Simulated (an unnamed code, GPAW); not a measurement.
## Work function of a 7-layer slab of Nb(110) at several levels

Aim: the work function of both faces of a 7-layer slab of Nb(110), and its spread over functionals and bases.

Program: GPAW 26.7.0 and the unnamed code. Level of theory: unnamed-code plane waves; slab in vacuum with a dipole correction, relaxation, in the first sound run; inputs show where later runs differ. Results are calculated unless marked as measured.

Most raw output is cut from this account.

## 1. Set-up

The cell holds 7 atoms: 7 Nb. Cell: a = 2.858 Å, b = 2.858 Å, c = 28.001 Å, α = 90.0°, β = 90.0°, γ = 70.5°. Vacuum lies along c.

## 2. Relaxation

Forces are removed first; all later runs use this geometry. The lowest 3 atoms are held at bulk positions and keep their forces.

Contents of input.yaml:

```yaml
crystal:
  lattice:
    - [2.3334523779, -1.65, 0.0]
    - [2.3334523779, 1.65, 0.0]
    - [0.0, 0.0, 28.0007142675]
  atoms:
    - { symbol: Nb, position: [0.0, 0.0, 0.2499936228] }
    - { symbol: Nb, position: [0.5, 0.5, 0.3333290818] }
    - { symbol: Nb, position: [0.0, 0.0, 0.4166645409] }
    - { symbol: Nb, position: [0.5, 0.5, 0.5] }
    - { symbol: Nb, position: [0.0, 0.0, 0.5833354591] }
    - { symbol: Nb, position: [0.5, 0.5, 0.6666709182] }
    - { symbol: Nb, position: [0.0, 0.0, 0.7500063772] }
kpoints:
  mp_grid: { grid: [12, 12, 1] }
hamiltonian:
  xc: pbe
scf:
  occupations: { method: fermi_dirac, width: 0.1 }
efield:
  axis: 3
  dipole_correction: true
  ramp_width: 0.05
relax:
  f_tol: 0.02
  max_steps: 60
  constraints: [{ sites: [0, 1, 2] }]
output:
  write_potential: true
  write_density: true
  volumetric_format: npy
```

On the command line:

```
$ dft run input.yaml --threads 4 --pin off --max-ram 8192MiB --backend cpu --events-out ev --progress --plain --runs-dir out
```

The job ended after 49 s (4 threads of Arm Neoverse V1, shared host; peak memory 0.74 GiB; 3.2 min of CPU time).

Step by step:

| step | energy less that of the first step (eV) | largest force component (eV/Å) |
| --- | --- | --- |
| 1 | 0.0000 | 0.3832 |
| 2 | 0.0087 | 0.5322 |
| 3 | -0.0148 | 0.0298 |
| 4 | -0.0149 | 0.0021 |

Relaxation step 2 was tried and not accepted.

The run keeps the 4 symmetry operations that it works with, so distortions that break them were not tested.

The atoms that moved most (Å):

| atom | dx | dy | dz | length |
| --- | --- | --- | --- | --- |
| Nb6 | 0.000 | 0.000 | 0.054 | 0.054 |
| Nb7 | 0.000 | 0.000 | -0.026 | 0.026 |
| Nb5 | 0.000 | 0.000 | 0.026 | 0.026 |
| Nb4 | 0.000 | 0.000 | 0.015 | 0.015 |

Numbers from this step:

```yaml
free_energy: -31864.1557 eV
smearing_term_ts: 0.3124 eV
symmetry_operations: 4
upper_work_function: 4.502 eV
lower_work_function: 4.536 eV
dipole_along_the_normal: 0.001442 e·Å
dipole_field: 0.001210 V/Å
vacuum_level_above: 13.19 eV
vacuum_level_below: 13.22 eV
```

The electrostatic potential energy of an electron (with the applied field's), less the Fermi level, planar mean oscillates, so the rows of the table below give means over windows of 2.33 Å about each position, cut where the curve ends. Its maxima inside the range that stand out by 2 % of the span (Å: eV): 8.2: -1.11, 10.5: -1.16, 12.8: -1.06, 15.2: -1.09, 17.5: -0.994, 19.8: -1.79. Its minima: 7.0: -21.8, 9.3: -21.6, 11.7: -21.6, 14.0: -21.6, 16.3: -21.6, 18.7: -21.5, 21.0: -21.8.

Table of electrostatic potential energy of an electron (with the applied field's), less the Fermi level, planar mean by z; means over each step:

| z (Å) | electrostatic potential energy of an electron (with the applied field's), less the Fermi level, planar mean (eV) |
| --- | --- |
| 1.17 | 4.54 |
| 3.50 | 4.48 |
| 5.83 | -3.97 |
| 8.16 | -10.9 |
| 10.48 | -10.9 |
| 12.82 | -10.8 |
| 15.14 | -10.8 |
| 17.48 | -10.6 |
| 19.80 | -11.8 |
| 22.13 | -4.14 |
| 24.46 | 4.44 |
| 26.80 | 4.50 |

The valence density, planar mean oscillates, so the rows of the table below give means over windows of 2.33 Å about each position, cut where the curve ends. Its maxima inside the range that stand out by 2 % of the span (Å: e/Å³): 7.0: 1.29, 9.3: 1.29, 11.7: 1.29, 14.0: 1.29, 16.3: 1.29, 18.7: 1.28, 21.0: 1.29. Its minima: 8.2: 0.261, 10.5: 0.258, 12.8: 0.253, 15.2: 0.255, 17.5: 0.251, 19.8: 0.287.

The valence density, planar mean by z; means over each step:

| z (Å) | valence density, planar mean (e/Å³) |
| --- | --- |
| 1.17 | 8.0e-6 |
| 3.50 | 0.00175 |
| 5.83 | 0.354 |
| 8.16 | 0.724 |
| 10.48 | 0.723 |
| 12.82 | 0.714 |
| 15.14 | 0.717 |
| 17.48 | 0.707 |
| 19.80 | 0.768 |
| 22.13 | 0.362 |
| 24.46 | 0.00180 |
| 26.80 | 8.7e-6 |

The relaxation lowered the energy of the cell by 0.0149 eV.

## 3. The slab's potential

The work function is the vacuum plateau of the electrostatic potential less the Fermi level; a dipole layer lets the two faces have plateaus of their own.

This step: GPAW, PAW setups; slab in vacuum (GPAW 26.7.0).

Contents of run.py:

```python
import json
import numpy as np
from ase import Atoms
from gpaw import GPAW, PW

slab = Atoms(
    ['Nb', 'Nb', 'Nb', 'Nb', 'Nb', 'Nb', 'Nb'],
    positions=[
        [0.00000, 0.00000, 7.00000],
        [2.33345, 0.00000, 9.33345],
        [0.00000, 0.00000, 11.66690],
        [2.33345, 0.00000, 14.01565],
        [0.00000, 0.00000, 16.35980],
        [2.33345, 0.00000, 18.72176],
        [0.00000, 0.00000, 20.97430]],
    cell=[[2.33345, -1.65, 0.0], [2.33345, 1.65, 0.0], [0.0, 0.0, 28.00071]],
    pbc=[True, True, False])

slab.calc = GPAW(mode=PW(400), xc='PBE', kpts={'size': (12, 12, 1), 'gamma': True},
                 occupations={'name': 'fermi-dirac', 'width': 0.1}, nbands='160%',
                 convergence={'density': 1e-05}, maxiter=200,
                 poissonsolver={'dipolelayer': 'xy'},
                 symmetry={'tolerance': 1e-3}, txt='slab.txt')
result = {}
energy = slab.get_potential_energy()
fermi = slab.calc.get_fermi_level()
v = slab.calc.get_electrostatic_potential().mean((0, 1)) - fermi
n = slab.calc.get_pseudo_density().mean((0, 1))
L = slab.cell[2, 2]
z = np.arange(len(v)) * L / len(v)
low, high = slab.positions[:, 2].min(), slab.positions[:, 2].max()
below, above = np.interp([low - 4.8, high + 4.8], z, v)
slopes = [np.interp(x, z, np.gradient(v, z)) for x in (low - 4.8, high + 4.8)]
eps = np.array([[slab.calc.get_eigenvalues(k, s) for k in range(len(slab.calc.get_ibz_k_points()))]
                for s in range(slab.calc.get_number_of_spins())]) - fermi
top, bottom = eps[eps < 0].max(), eps[eps > 0].min()
dipole = slab.get_dipole_moment()[2]
print(f'energy {energy:.4f} eV, Fermi level {fermi:.4f} eV, dipole {dipole:.5f} e A')
print(f'potential 4.8 A off the faces, from the Fermi level: lower {below:.4f} eV, upper {above:.4f} eV')
print(f'slope of the potential there: lower {slopes[0]:.5f}, upper {slopes[1]:.5f} eV/A')
print(f'nearest levels on the mesh: {top:.4f} and {bottom:.4f} eV')
print('magnetic moment', round(slab.get_magnetic_moment(), 3))
result.update(energy=energy, fermi=fermi, dipole=dipole, below=below, above=above, slopes=slopes, edges=[top, bottom],
              z=z.tolist(), v=v.tolist(), n=n.tolist(), positions=slab.positions.tolist(),
              forces=slab.get_forces(apply_constraint=False).tolist(), moments=slab.get_magnetic_moments().tolist())
json.dump(result, open('result.json', 'w'))
```

On the command line:

```
$ OMP_NUM_THREADS=1 OPENBLAS_NUM_THREADS=1 python run.py
```

This step gave:

- dipole along the normal: 0.001767 e·Å
- levels nearest the Fermi level on the mesh: -0.01026, 0.002847 eV from the Fermi level
- lower work function: 4.543 eV

The electrostatic potential energy of an electron (without an applied field's), less the Fermi level, planar mean oscillates, so the rows of the table below give means over windows of 2.28 Å about each position, cut where the curve ends. Its maxima inside the range that stand out by 2 % of the span (Å: eV): 8.2: -1.10, 10.5: -1.16, 12.9: -1.04, 15.1: -1.11, 17.5: -0.940, 19.8: -1.80. Its minima: 6.9: -25.0, 9.3: -25.0, 11.7: -24.8, 14.0: -25.0, 16.4: -24.9, 18.8: -24.9, 20.9: -25.2.

Table of electrostatic potential energy of an electron (without an applied field's), less the Fermi level, planar mean by z; means over each step:

z (Å), electrostatic potential energy of an electron (without an applied field's), less the Fermi level, planar mean (eV) and a bar from the least value:
```
     1.14        4.5 ##############################
     3.42        4.5 ##############################
     5.70       -2.5 #################
     7.98      -11.2 #
    10.26      -11.2 #
    12.54      -11.1 ##
    14.82      -11.2 #
    17.10      -11.1 ##
    19.38      -11.9 
    21.66       -9.4 #####
    23.94        4.3 ##############################
    26.22        4.5 ##############################
```

The pseudo valence density, planar mean oscillates, so the rows of the table below give means over windows of 2.28 Å about each position, cut where the curve ends. Its maxima inside the range that stand out by 2 % of the span (Å: e/Å³): 7.1: 1.55, 9.3: 1.56, 11.6: 1.55, 14.1: 1.51, 16.4: 1.56, 18.7: 1.54, 20.9: 1.57. Its minima: 8.1: 0.266, 10.6: 0.262, 12.9: 0.253, 15.1: 0.256, 17.6: 0.255, 19.9: 0.290.

Table of pseudo valence density, planar mean by z; means over each step:

| z (Å) | pseudo valence density, planar mean (e/Å³) |
| --- | --- |
| 1.14 | 7.3e-6 |
| 3.42 | 0.00144 |
| 5.70 | 0.265 |
| 7.98 | 0.711 |
| 10.26 | 0.712 |
| 12.54 | 0.708 |
| 14.82 | 0.714 |
| 17.10 | 0.712 |
| 19.38 | 0.750 |
| 21.66 | 0.606 |
| 23.94 | 0.00553 |
| 26.22 | 3.1e-5 |

Force by atom:

| atom | x (eV/Å) | y (eV/Å) | z (eV/Å) | size |
| --- | --- | --- | --- | --- |
| Nb1 | 0.000 | 0.000 | 0.348 | 0.348 |
| Nb2 | 0.000 | 0.000 | -0.383 | 0.383 |
| Nb3 | 0.000 | 0.000 | 0.063 | 0.063 |
| Nb4 | 0.000 | 0.000 | -0.001 | 0.001 |
| Nb5 | 0.000 | 0.000 | 0.003 | 0.003 |
| Nb6 | 0.000 | 0.000 | 0.010 | 0.010 |
| Nb7 | 0.000 | 0.000 | -0.041 | 0.041 |

The potential is flat to 0.003 eV/Å where it is read, so the vacuum is wide enough. The geometry is the other program's minimum; here the largest force on a free atom is 0.041 eV/Å.

## 4. Self-consistent run: xc = "LDA"

The same geometry under LDA, to see how far the functional moves the levels against the vacuum.

Changes to run.py since step 3:

```diff
@@ -18,3 +18,3 @@
 
-slab.calc = GPAW(mode=PW(400), xc='PBE', kpts={'size': (12, 12, 1), 'gamma': True},
+slab.calc = GPAW(mode=PW(400), xc='LDA', kpts={'size': (12, 12, 1), 'gamma': True},
                  occupations={'name': 'fermi-dirac', 'width': 0.1}, nbands='160%',
```

This step gave:

- dipole along the normal: 0.001721 e·Å
- levels nearest the Fermi level on the mesh: -0.002660, 4.43e-4 eV from the Fermi level
- upper work function: 4.750 eV
- lower work function: 4.790 eV

The electrostatic potential energy of an electron (without an applied field's), less the Fermi level, planar mean oscillates, so the rows of the table below give means over windows of 2.28 Å about each position, cut where the curve ends. Its maxima inside the range that stand out by 2 % of the span (Å: eV): 8.2: -0.824, 10.5: -0.882, 12.9: -0.762, 15.1: -0.832, 17.5: -0.665, 19.8: -1.52. Its minima: 6.9: -24.8, 9.3: -24.8, 11.7: -24.6, 14.0: -24.7, 16.4: -24.7, 18.8: -24.6, 20.9: -24.9.

Table of electrostatic potential energy of an electron (without an applied field's), less the Fermi level, planar mean by z; means over each step:

z (Å), electrostatic potential energy of an electron (without an applied field's), less the Fermi level, planar mean (eV) and a bar from the least value:
```
     1.14        4.8 ##############################
     3.42        4.7 ##############################
     5.70       -2.2 #################
     7.98      -10.9 #
    10.26      -10.9 #
    12.54      -10.8 ##
    14.82      -10.9 #
    17.10      -10.8 ##
    19.38      -11.7 
    21.66       -9.2 #####
    23.94        4.6 ##############################
    26.22        4.7 ##############################
```

The pseudo valence density, planar mean oscillates, so the rows of the table below give means over windows of 2.28 Å about each position, cut where the curve ends. Its maxima inside the range that stand out by 2 % of the span (Å: e/Å³): 7.1: 1.55, 9.3: 1.56, 11.6: 1.55, 14.1: 1.51, 16.4: 1.56, 18.7: 1.54, 20.9: 1.56. Its minima: 8.1: 0.266, 10.6: 0.262, 12.9: 0.253, 15.1: 0.256, 17.6: 0.255, 19.9: 0.290.

The pseudo valence density, planar mean by z; means over each step:

| z (Å) | pseudo valence density, planar mean (e/Å³) |
| --- | --- |
| 1.14 | 6.1e-6 |
| 3.42 | 0.00143 |
| 5.70 | 0.265 |
| 7.98 | 0.711 |
| 10.26 | 0.712 |
| 12.54 | 0.708 |
| 14.82 | 0.714 |
| 17.10 | 0.712 |
| 19.38 | 0.750 |
| 21.66 | 0.606 |
| 23.94 | 0.00551 |
| 26.22 | 2.8e-5 |

Force by atom:

| atom | x (eV/Å) | y (eV/Å) | z (eV/Å) | size |
| --- | --- | --- | --- | --- |
| Nb1 | 0.000 | 0.000 | 0.835 | 0.835 |
| Nb2 | 0.000 | 0.000 | -0.386 | 0.386 |
| Nb3 | 0.000 | 0.000 | 0.060 | 0.060 |
| Nb4 | 0.000 | 0.000 | 0.002 | 0.002 |
| Nb5 | 0.000 | 0.000 | -0.013 | 0.013 |
| Nb6 | 0.000 | 0.000 | 0.071 | 0.071 |
| Nb7 | 0.000 | 0.000 | -0.578 | 0.578 |

The upper face's work function is 4.750 eV, against 4.502 eV in the first plane-wave PBE run at this geometry.

## 5. OptPBE vdW: xc = "optPBE-vdW"

The same geometry under optPBE-vdW, to see how far the functional moves the levels against the vacuum (the van der Waals functionals take revPBE setups).

Changes to run.py since step 4:

```diff
@@ -18,3 +18,3 @@
 
-slab.calc = GPAW(mode=PW(400), xc='LDA', kpts={'size': (12, 12, 1), 'gamma': True},
+slab.calc = GPAW(mode=PW(400), xc='optPBE-vdW', kpts={'size': (12, 12, 1), 'gamma': True},
                  occupations={'name': 'fermi-dirac', 'width': 0.1}, nbands='160%',
```

This step gave:

| Property | Result |
| --- | --- |
| dipole along the normal | 0.001804 e·Å |
| levels nearest the Fermi level on the mesh | -0.008112, 1.00e-4 eV from the Fermi level |
| upper work function | 4.665 eV |
| lower work function | 4.707 eV |

The upper face's work function is 4.665 eV, against 4.502 eV in the first plane-wave PBE run at this geometry.

## 6. Self-consistent run: xc = "revPBE"

The same geometry under revPBE, to see how far the functional moves the levels against the vacuum.

Changes to run.py since step 5:

```diff
@@ -18,3 +18,3 @@
 
-slab.calc = GPAW(mode=PW(400), xc='optPBE-vdW', kpts={'size': (12, 12, 1), 'gamma': True},
+slab.calc = GPAW(mode=PW(400), xc='revPBE', kpts={'size': (12, 12, 1), 'gamma': True},
                  occupations={'name': 'fermi-dirac', 'width': 0.1}, nbands='160%',
```

Numbers from this step:

```yaml
dipole_along_the_normal: 0.001711 e·Å
levels_nearest_the_fermi_level_on_the_mesh: -0.007611, 0.003934 eV from the Fermi level
upper_work_function: 4.390 eV
lower_work_function: 4.429 eV
```

The upper face's work function is 4.390 eV, against 4.502 eV in the first plane-wave PBE run at this geometry.

## 7. Self-consistent run: xc = "RPBE"

The same geometry under RPBE, to see how far the functional moves the levels against the vacuum.

Changes to run.py since step 6:

```diff
@@ -18,3 +18,3 @@
 
-slab.calc = GPAW(mode=PW(400), xc='revPBE', kpts={'size': (12, 12, 1), 'gamma': True},
+slab.calc = GPAW(mode=PW(400), xc='RPBE', kpts={'size': (12, 12, 1), 'gamma': True},
                  occupations={'name': 'fermi-dirac', 'width': 0.1}, nbands='160%',
```

This step gave:

```
dipole along the normal                    : 0.001740 e·Å
levels nearest the Fermi level on the mesh : -0.007109, 0.004354 eV from the Fermi level
upper work function                        : 4.371 eV
lower work function                        : 4.412 eV
```

The electrostatic potential energy of an electron (without an applied field's), less the Fermi level, planar mean oscillates, so the rows of the table below give means over windows of 2.28 Å about each position, cut where the curve ends. Its maxima inside the range that stand out by 2 % of the span (Å: eV): 8.2: -1.18, 10.5: -1.24, 12.9: -1.12, 15.1: -1.19, 17.5: -1.02, 19.8: -1.88. Its minima: 6.9: -25.1, 9.3: -25.1, 11.7: -24.9, 14.0: -25.0, 16.4: -25.0, 18.8: -24.9, 20.9: -25.2.

Electrostatic potential energy of an electron (without an applied field's), less the Fermi level, planar mean against z; means over each step:

| z (Å) | electrostatic potential energy of an electron (without an applied field's), less the Fermi level, planar mean (eV) |
| --- | --- |
| 1.14 | 4.41 |
| 3.42 | 4.36 |
| 5.70 | -2.57 |
| 7.98 | -11.2 |
| 10.26 | -11.2 |
| 12.54 | -11.1 |
| 14.82 | -11.2 |
| 17.10 | -11.2 |
| 19.38 | -12.0 |
| 21.66 | -9.52 |
| 23.94 | 4.17 |
| 26.22 | 4.37 |

The upper face's work function is 4.371 eV, against 4.502 eV in the first plane-wave PBE run at this geometry.

## 8. Self-consistent run: xc = "vdW-DF2"

The same geometry under vdW-DF2, to see how far the functional moves the levels against the vacuum (the van der Waals functionals take revPBE setups).

Changes to run.py since step 7:

```diff
@@ -18,3 +18,3 @@
 
-slab.calc = GPAW(mode=PW(400), xc='RPBE', kpts={'size': (12, 12, 1), 'gamma': True},
+slab.calc = GPAW(mode=PW(400), xc='vdW-DF2', kpts={'size': (12, 12, 1), 'gamma': True},
                  occupations={'name': 'fermi-dirac', 'width': 0.1}, nbands='160%',
```

This step gave:

- dipole along the normal: 0.001823 e·Å
- levels nearest the Fermi level on the mesh: -0.003369, 0.01463 eV from the Fermi level
- upper work function: 4.745 eV
- lower work function: 4.787 eV

The upper face's work function is 4.745 eV, against 4.502 eV in the first plane-wave PBE run at this geometry.

## 9. Real-space grid: mode = "fd"

A real-space grid is a second complete basis, so it checks the plane-wave result.

Changes to run.py since step 8:

```diff
@@ -3,3 +3,3 @@
 from ase import Atoms
-from gpaw import GPAW, PW
+from gpaw import GPAW
 
@@ -18,3 +18,3 @@
 
-slab.calc = GPAW(mode=PW(400), xc='vdW-DF2', kpts={'size': (12, 12, 1), 'gamma': True},
+slab.calc = GPAW(mode='fd', h=0.18, xc='PBE', kpts={'size': (12, 12, 1), 'gamma': True},
                  occupations={'name': 'fermi-dirac', 'width': 0.1}, nbands='160%',
```

Numbers from this step:

- dipole along the normal: 0.001726 e·Å
- levels nearest the Fermi level on the mesh: -0.01068, 0.003391 eV from the Fermi level
- upper work function: 4.501 eV
- lower work function: 4.541 eV

The electrostatic potential energy of an electron (without an applied field's), less the Fermi level, planar mean oscillates, so the rows of the table below give means over windows of 2.33 Å about each position, cut where the curve ends. Its maxima inside the range that stand out by 2 % of the span (Å: eV): 8.3: -1.27, 10.6: -1.32, 12.9: -1.18, 15.2: -1.07, 17.5: -0.969, 19.8: -1.77. Its minima: 7.0: -25.2, 9.3: -25.0, 11.7: -25.0, 14.0: -25.0, 16.3: -24.9, 18.8: -25.0, 21.0: -25.2.

Table of electrostatic potential energy of an electron (without an applied field's), less the Fermi level, planar mean by z; means over each step:

| z (Å) | electrostatic potential energy of an electron (without an applied field's), less the Fermi level, planar mean (eV) |
| --- | --- |
| 1.17 | 4.54 |
| 3.50 | 4.48 |
| 5.83 | -4.17 |
| 8.16 | -11.4 |
| 10.48 | -11.4 |
| 12.82 | -11.2 |
| 15.14 | -11.2 |
| 17.48 | -11.1 |
| 19.80 | -12.4 |
| 22.13 | -4.37 |
| 24.46 | 4.44 |
| 26.80 | 4.50 |

The upper face's work function is 4.501 eV, against 4.502 eV in the first plane-wave PBE run at this geometry.

## 10. All levels side by side

Results by setting:

| no. | run | upper work function (eV) | lower work function (eV) |
| --- | --- | --- | --- |
| 1 | pw | 4.502 | 4.543 |
| 2 | LDA | 4.750 | 4.790 |
| 3 | optPBE vdW | 4.665 | 4.707 |
| 4 | revPBE | 4.390 | 4.429 |
| 5 | RPBE | 4.371 | 4.412 |
| 6 | vdW DF2 | 4.745 | 4.787 |
| 7 | fd | 4.501 | 4.541 |

## 11. Atomic orbitals

Atom-centred orbitals end a few angstrom from the surface, which tests how much the density's tail matters.

Changes to run.py since step 9:

```diff
@@ -18,4 +18,4 @@
 
-slab.calc = GPAW(mode='fd', h=0.18, xc='PBE', kpts={'size': (12, 12, 1), 'gamma': True},
-                 occupations={'name': 'fermi-dirac', 'width': 0.1}, nbands='160%',
+slab.calc = GPAW(mode='lcao', basis='dzp', h=0.18, xc='PBE', kpts={'size': (12, 12, 1), 'gamma': True},
+                 occupations={'name': 'fermi-dirac', 'width': 0.1}, nbands='120%',
                  convergence={'density': 1e-05}, maxiter=200,
```

The run was cut off at its time limit.

(Continued in part 2 of 2.)

[Logs are printed without paths, hosts, clocks, repeated set-up lines and the standing remarks that a program may print on its own settings, such as how far it seeks lower states.]

[Hosts, paths, dates, database ids (printed as entryN), source tags and the programs' standing remarks are cut or masked in the printed files.]
